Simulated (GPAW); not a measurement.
# The basis that the transmission of a B chain with one Au atom in line needs

How well does a B chain with one Au atom in line conduct at low bias, and how far do basis and functional move the answer?

Program: GPAW 26.7.0. Level of theory: GPAW LCAO, PAW setups; Landauer transmission from Green's functions with principal layers (ASE), zero bias. Results are calculated unless marked as measured.

### 1. Set-up

The cell holds 13 atoms: 12 B and 1 Au. Cell: a = 9.000 Å, b = 9.000 Å, c = 21.110 Å, α = 90.0°, β = 90.0°, γ = 90.0°. Regions: left lead, 6 atoms (6 B); channel, 1 atom (1 Au); right lead, 6 atoms (6 B). Vacuum lies along a and b. The structure is stacked along c, and the current runs across the ab planes.

### 2. GPAW, dzp

The script solves lead and junction separately, takes H and S in the orbital basis, and joins semi-infinite leads through their self-energies; the dzp basis is the working standard.

run.py

```python
import json
import numpy as np
from ase import Atoms
from ase.transport.calculators import TransportCalculator
from gpaw import GPAW, FermiDirac
from gpaw.lcao.tools import get_lcao_hamiltonian
from scipy.linalg import eigh

# The junction with lead layers at both ends, along the third cell vector
device = Atoms(
    ['B', 'B', 'B', 'B', 'B', 'B', 'Au', 'B', 'B', 'B', 'B', 'B', 'B'],
    positions=[
        [4.50000, 4.50000, 0.77500],
        [4.50000, 4.50000, 2.32500],
        [4.50000, 4.50000, 3.87500],
        [4.50000, 4.50000, 5.42500],
        [4.50000, 4.50000, 6.97500],
        [4.50000, 4.50000, 8.52500],
        [4.50000, 4.50000, 10.55500],
        [4.50000, 4.50000, 12.58500],
        [4.50000, 4.50000, 14.13500],
        [4.50000, 4.50000, 15.68500],
        [4.50000, 4.50000, 17.23500],
        [4.50000, 4.50000, 18.78500],
        [4.50000, 4.50000, 20.33500]],
    cell=[[9.0, 0.0, 0.0], [0.0, 9.0, 0.0], [0.0, 0.0, 21.11]],
    pbc=True)

# One principal layer of the lead: the first 4 atoms of the device
lead = Atoms(
    ['B', 'B', 'B', 'B'],
    positions=[
        [4.50000, 4.50000, 0.77500],
        [4.50000, 4.50000, 2.32500],
        [4.50000, 4.50000, 3.87500],
        [4.50000, 4.50000, 5.42500]],
    cell=[[9.0, 0.0, 0.0], [0.0, 9.0, 0.0], [0.0, 0.0, 6.2]],
    pbc=True)

settings = dict(mode='lcao', basis='dzp', xc='PBE', h=0.2,
                occupations=FermiDirac(0.1), maxiter=250,
                mixer=dict(beta=0.1, nmaxold=8, weight=100.0),
                convergence=dict(density=0.0001))
energies = np.arange(-3, 3 + 1e-9, 0.075)
eta = 0.0001
n1, n2 = 1, 1
# k and -k transmit alike, so half of the mesh across the current serves
mesh = [(i, j) for i in range(n1) for j in range(n2) if (i, j) <= (-i % n1, -j % n2)]
weights = np.array([1 if (i, j) == (-i % n1, -j % n2) else 2 for i, j in mesh]) / (n1 * n2)

# [... helper functions left out ...]
fermi_lead = ground_state(lead, (1, 1, 18), 'lead.txt')
fermi_device = ground_state(device, (1, 1, 4), 'device.txt')
# [... loop over the mesh left out, but for ...]
        # Shift the lead onto the potential of the device's first layer
        shift = ((H[:, 0, 0] - H0[:, 0, 0]) / S0[0, 0]).real.mean()
# [...]
kT = 8.617333e-5 * 300
bias = [0.1, 0.2, 0.5, 1.0, 1.5, 2.0]
# [... integrals and printing left out ...]
```

Launch:

```sh
$ OMP_NUM_THREADS=1 OPENBLAS_NUM_THREADS=1 python run.py
```

The runs that follow: GPAW, szp: basis = "szp(dzp)"; minimal basis; revPBE in the dzp basis: xc = "revPBE"; the ladder; comparison; functional RPBE: xc = "RPBE"; another change of settings. Settings of the main run: DZP basis, PBE, grid spacing 0.2 Å, smearing width 0.1 eV, energies (-3, 3, 0.075) eV, broadening 0.0001 eV, 1×1×4 SCF mesh, 18 k-points along the leads, period 6.2 Å, temperature 300 K, bias (0.1, 0.2, 0.5, 1, 1.5, 2) V.

Q: Predict the conductance; and transmission at the Fermi level, mean of the spins.

Current over bias at the lowest bias computed gives the conductance there: 59.7 μS, or 0.771 G₀ with G₀ = 2e²/h = 77.5 μS. In the dzp basis the junction conducts 0.773 G₀ at 300 K, with T = 0.780 a spin at the Fermi level; the sz basis reaches that conductance within 10 %. At the Fermi level two eigenchannels carry the current (0.39 and 0.39).

```
conductance                                        : 0.773 G₀
transmission at the Fermi level, mean of the spins : 0.780
thermopower                                        : -2.14 μV/K
```

Measured against the first run (dzp), the nearest curve is that of dzp-revPBE (r.m.s. 0.0065) and the farthest that of sz (0.086). Over the compared runs wall time goes from 11 s (sz) to 22 s (dzp), on a shared host. The geometry was built from estimated bond lengths and not relaxed, so the numbers describe this model structure. The run had no spin polarisation, so a magnetic state, which chains and small molecules with open shells often have, wasn't tested. Spin-orbit coupling is left out, which matters for the heavy atoms here. An evenly spaced straight chain is an idealisation: free chains tend to dimerise, zigzag or, where a band edge lies near the Fermi level, turn magnetic. The currents use the zero-bias T(E) throughout, which holds only while the bias is small against the distance to the nearest feature. The energy step is wider than the thermal energy, so the conductance and thermopower rest on interpolation of T(E).

Measured cost of this study's runs, whether or not they are used above (GPAW, B12Au, 13 atoms, k-mesh 1×1×4, transverse mesh 1×1), all on 1 thread of AMD EPYC 9R45 (Zen 5), shared host:

| run | level | basis | wall time |
| --- | --- | --- | --- |
| transmission | PBE, LCAO | dzp | 22 s |
| transmission | PBE, LCAO | szp(dzp) | 18 s |
| transmission | PBE, LCAO | sz(dzp) | 11 s |
| transmission | revPBE, LCAO | dzp | 22 s |
| transmission | RPBE, LCAO | dzp | 22 s |
| transmission (not converged) | PBE, LCAO | dzp | 97 s |

[Logs are printed without paths, hosts, clocks, repeated set-up lines and the standing remarks that a program may print on its own settings, such as how far it seeks lower states.]

[Hosts, paths, dates, database ids (printed as entryN), source tags and the programs' standing remarks are cut or masked in the printed files.]
